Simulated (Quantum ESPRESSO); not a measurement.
**CH on Zr(0001), hcp start, 2x2 cell: work function, bands and core levels**

Aim: how the adsorbate changes the work function, the valence spectrum and the core levels in CH on Zr(0001), hcp start, 2x2 cell.

Program: Quantum ESPRESSO 7.5. Level of theory: DFT, PBE, plane waves, ultrasoft GBRV pseudopotentials, scalar-relativistic. Results are calculated unless marked as measured.

Report form: the programs' logs are mostly left out.

## (1) The structure

The cell holds 4 atoms: 4 Zr. Cell: a = 3.230 Å, b = 3.230 Å, c = 22.755 Å, α = 90.0°, β = 90.0°, γ = 60.0°. It derives from Zr. Vacuum lies along c.

As a file:

```xyz
4
Lattice="3.2300 0.0000 0.0000 1.6150 2.7973 0.0000 0.0000 0.0000 22.7550" Properties=species:S:1:pos:R:3
Zr    0.0000    0.0000   15.1891
Zr    3.2300    1.8648   12.7573
Zr    0.0000    0.0000   10.0850
Zr    3.2300    1.8648    7.5000
```

## (2) Projected DOS and spectra

projwfc.x splits the states by atom and shell, which the spectra need, since each shell has its own cross section.

Input file projwfc.in:

```
&projwfc
  prefix = 'pes'
  outdir = './tmp'
  filpdos = 'pes'
  ngauss = 0
  degauss = 0.00735
  DeltaE = 0.05
  Emin = -25.75
  Emax = 16.25
/
```

On the command line:

```bash
$ OMP_NUM_THREADS=1 mpirun -n 4 projwfc.x -in projwfc.in > projwfc.out
```

Run time: 4 s. Hardware: 4 MPI ranks of Arm Neoverse V2, shared host; 17 s of CPU time.

Numbers from this step:

```
zero of energy                                 : Fermi level
share of occupied states in no projected shell : 0.001 of the occupied states in the window
DOS at the Fermi level                         : 7.38 states/eV/cell
```

Recipe: projected DOS times atomic cross section and asymmetry factor (linear light, 54.7° from the polarisation), occupied states only, Fermi edge at 20 K, a Lorentzian width of 0.05 eV growing by 0 eV per eV of binding energy, and a resolution of 0.2 eV. Each atom is damped by exp[−depth/(λ cos θ)], θ = 45° from the normal, λ from the universal curve. Curves are cut 10 eV under the photon energy, above any shell that the free atom's threshold puts out of reach, or at the lower edge of the window: 11.2 eV at 21.2 eV, 29.2 eV at 100 eV, 29.2 eV at 900 eV, 29.2 eV at 1486.7 eV and 29.2 eV at 8047.8 eV. Matrix elements of the solid and inelastic losses aren't modelled, nor non-dipole terms, which matter above 3 keV.

Share of each shell in the spectrum's area (%), by photon energy:

```
shell  21.2 eV  100 eV  900 eV  1486.7 eV  8047.8 eV
Zr 5s      0.1     1.5     0.6        0.7        1.7
Zr 4p      0.0    80.4    83.3       88.4       95.7
Zr 4d     99.4    17.4    15.7       10.5        2.1
```

Cross sections used, in Mb an electron:

```
shell  21.2 eV  100 eV  900 eV  1486.7 eV  8047.8 eV
Zr 5s    0.033   0.016  5.4e-4     2.2e-4     7.7e-6
Zr 4p        -   0.067  0.0062     0.0024     3.5e-5
Zr 4d      5.5   0.029  0.0023     5.6e-4     1.5e-6
```

At the Fermi level the DOS is 7.38 states/eV a cell, and on the broadened curves Zr 4d holds 78 % of the total there.

## (3) Relaxing the atoms

System of this step: Zr16HC. The cell holds 18 atoms: 1 H, 1 C and 16 Zr. Cell: a = 6.460 Å, b = 6.460 Å, c = 25.005 Å, α = 90.0°, β = 90.0°, γ = 60.0°. It derives from Zr. How the cell was made: adsorbate; added: CH; site: hcp; coverage 0.25 monolayer; cell: 2x2; on one face. Regions: ad, 2 atoms (1 H and 1 C); L1, 4 atoms (4 Zr); L2, 4 atoms (4 Zr); L3, 4 atoms (4 Zr); rest, 4 atoms (4 Zr). Vacuum lies along c.

Levels and vacuum steps follow bond lengths, so the atoms are relaxed first. 8 atoms are held to stand for the bulk. A dipole correction cancels the field between unlike faces.

Input file relax.in:

```
&control
  calculation = 'relax'
  prefix = 'pes'
  outdir = './tmp'
  pseudo_dir = './pp'
  tprnfor = .true.
  nstep = 45
  forc_conv_thr = 0.00117
  tefield = .true.
  dipfield = .true.
/
&system
  ibrav = 0
  nat = 18
  ntyp = 3
  ecutwfc = 40.0
  ecutrho = 200.0
  occupations = 'smearing'
  nbnd = 113
  smearing = 'fd'
  degauss = 0.00367
  edir = 3
  emaxpos = 0.98
  eopreg = 0.04
  eamp = 0.0
/
&electrons
  conv_thr = 1.1e-07
  mixing_beta = 0.3
  electron_maxstep = 120
  mixing_mode = 'local-TF'
/
&ions
/
ATOMIC_SPECIES
H 1.0080 h_pbe_v1.4.uspp.F.UPF
C 12.0110 c_pbe_v1.2.uspp.F.UPF
Zr 91.2240 zr_pbe_v1.uspp.F.UPF
CELL_PARAMETERS angstrom
 6.460000000 0.000000000 0.000000000
 3.230000000 5.594524108 0.000000000
 0.000000000 0.000000000 25.005000000
ATOMIC_POSITIONS crystal
H 0.334307377 0.333333333 0.700059988
C 0.334725051 0.333333333 0.656068786
Zr 0.000000000 0.000000000 0.610077984
Zr 0.500000000 0.000000000 0.610077984
Zr 0.000000000 0.500000000 0.610077984
Zr 0.500000000 0.500000000 0.610077984
Zr 0.833333333 0.333333333 0.506698660
Zr 0.333333333 0.333333333 0.506698660
Zr 0.833333333 0.833333333 0.506698660
Zr 0.333333333 0.833333333 0.506698660
Zr 0.000000000 0.000000000 0.403319336 0 0 0
Zr 0.500000000 0.000000000 0.403319336 0 0 0
Zr 0.000000000 0.500000000 0.403319336 0 0 0
Zr 0.500000000 0.500000000 0.403319336 0 0 0
Zr 0.833333333 0.333333333 0.299940012 0 0 0
Zr 0.333333333 0.333333333 0.299940012 0 0 0
Zr 0.833333333 0.833333333 0.299940012 0 0 0
Zr 0.333333333 0.833333333 0.299940012 0 0 0
K_POINTS automatic
6 6 1 0 0 0
```

On the command line:

```bash
$ OMP_NUM_THREADS=1 mpirun -n 4 pw.x -nk 4 -in relax.in > relax.out
```

The job ended after 40 min (4 MPI ranks).

The run was cut off at its time limit.

## (4) Self-consistent run

First the self-consistent run; potential, DOS and bands follow from it in later steps.

Input file scf.in:

```
&control
  calculation = 'scf'
  prefix = 'pes'
  outdir = './tmp'
  pseudo_dir = './pp'
  tprnfor = .true.
  tefield = .true.
  dipfield = .true.
/
&system
  ibrav = 0
  nat = 18
  ntyp = 3
  ecutwfc = 40.0
  ecutrho = 200.0
  occupations = 'smearing'
  nbnd = 124
  smearing = 'fd'
  degauss = 0.00367
  edir = 3
  emaxpos = 0.98
  eopreg = 0.04
  eamp = 0.0
/
&electrons
  conv_thr = 1.1e-07
  mixing_beta = 0.3
  electron_maxstep = 120
  mixing_mode = 'local-TF'
/
ATOMIC_SPECIES
H 1.0080 h_pbe_v1.4.uspp.F.UPF
C 12.0110 c_pbe_v1.2.uspp.F.UPF
Zr 91.2240 zr_pbe_v1.uspp.F.UPF
CELL_PARAMETERS angstrom
 6.460000090 0.000000000 0.000000000
 3.230000050 5.594521580 0.000000000
 0.000000000 0.000000000 25.005000140
ATOMIC_POSITIONS crystal
H 0.334297010 0.333333010 0.700515710
C 0.334544370 0.333330890 0.656116050
Zr -0.000024790 0.000000210 0.609394200
Zr 0.499833790 0.000344760 0.609914290
Zr 0.000482660 0.499762070 0.609929910
Zr 0.499901370 0.499895870 0.609897960
Zr 0.833487060 0.333046470 0.507039090
Zr 0.333322930 0.333333230 0.506804360
Zr 0.833479450 0.833469200 0.507039340
Zr 0.333041640 0.833484350 0.507038920
Zr 0.000000000 0.000000000 0.403319340
Zr 0.500000000 0.000000000 0.403319340
Zr 0.000000000 0.500000000 0.403319340
Zr 0.500000000 0.500000000 0.403319340
Zr 0.833333330 0.333333330 0.299940010
Zr 0.333333330 0.333333330 0.299940010
Zr 0.833333330 0.833333330 0.299940010
Zr 0.333333330 0.833333330 0.299940010
K_POINTS automatic
6 6 1 0 0 0
```

On the command line:

```bash
$ OMP_NUM_THREADS=1 mpirun -n 4 pw.x -nk 4 -in scf.in > scf.out
```

Run time: 20 min. Hardware: 4 MPI ranks.

This step gave:

- free energy: -21750.0254 eV
- Fermi energy: 3.713 eV

## (5) Planar potential and vacuum level

pp.x writes the bare plus Hartree potential and average.x takes its planar mean, whose flat part in the vacuum is the vacuum level.

Input file pp.in:

```
&inputpp
  prefix = 'pes'
  outdir = './tmp'
  filplot = 'v.dat'
  plot_num = 11
/
```

Input file average.in:

```
1
v.dat
1.0
400
3
3.779
```

On the command line:

```bash
$ OMP_NUM_THREADS=1 pp.x -in pp.in > pp.out
$ OMP_NUM_THREADS=1 average.x < average.in > average.out
```

It took 3.4 s on 1 MPI rank.

This step gave:

| Item | Value |
| --- | --- |
| work function, upper face | 3.792 eV |
| work function, lower face | 4.203 eV |

The planar mean, electrostatic potential oscillates, so the rows of the table below give means over windows of 1 Å about each position, cut where the curve ends. Its maxima inside the range that stand out by 2 % of the span (Å: eV): 8.8: -0.0529, 11.4: -0.222, 13.9: -0.234. Its minima: 7.5: -26.8, 10.1: -26.6, 12.7: -26.6, 15.3: -26.7.

From the Fermi level. The planar mean, electrostatic potential by z; means over each step:

```
z (Å)  planar mean, electrostatic potential (eV)
    0                                       4.10
    1                                       4.20
    2                                       4.20
    3                                       4.20
    4                                       4.17
    5                                       3.87
    6                                       1.59
    7                                      -14.4
    8                                      -14.0
    9                                      -2.35
   10                                      -21.4
   11                                      -4.68
   12                                      -9.58
   13                                      -18.0
   14                                      -1.68
   15                                      -19.5
   16                                      -8.96
   17                                       1.60
   18                                       3.43
   19                                       3.77
   20                                       3.79
   21                                       3.79
   22                                       3.79
   23                                       3.79
   24                                       3.79
```

(Continued in part 2 of 3.)

[Logs are printed without paths, hosts, clocks, repeated set-up lines and the standing remarks that a program may print on its own settings, such as how far it seeks lower states.]

[Hosts, paths, dates, database ids (printed as entryN), source tags and the programs' standing remarks are cut or masked in the printed files.]

[Maps of the electrostatic potential energy from the unnamed code leave out the sawtooth potential of an applied field or a dipole correction, so their vacuum need not be flat; work functions include it.]
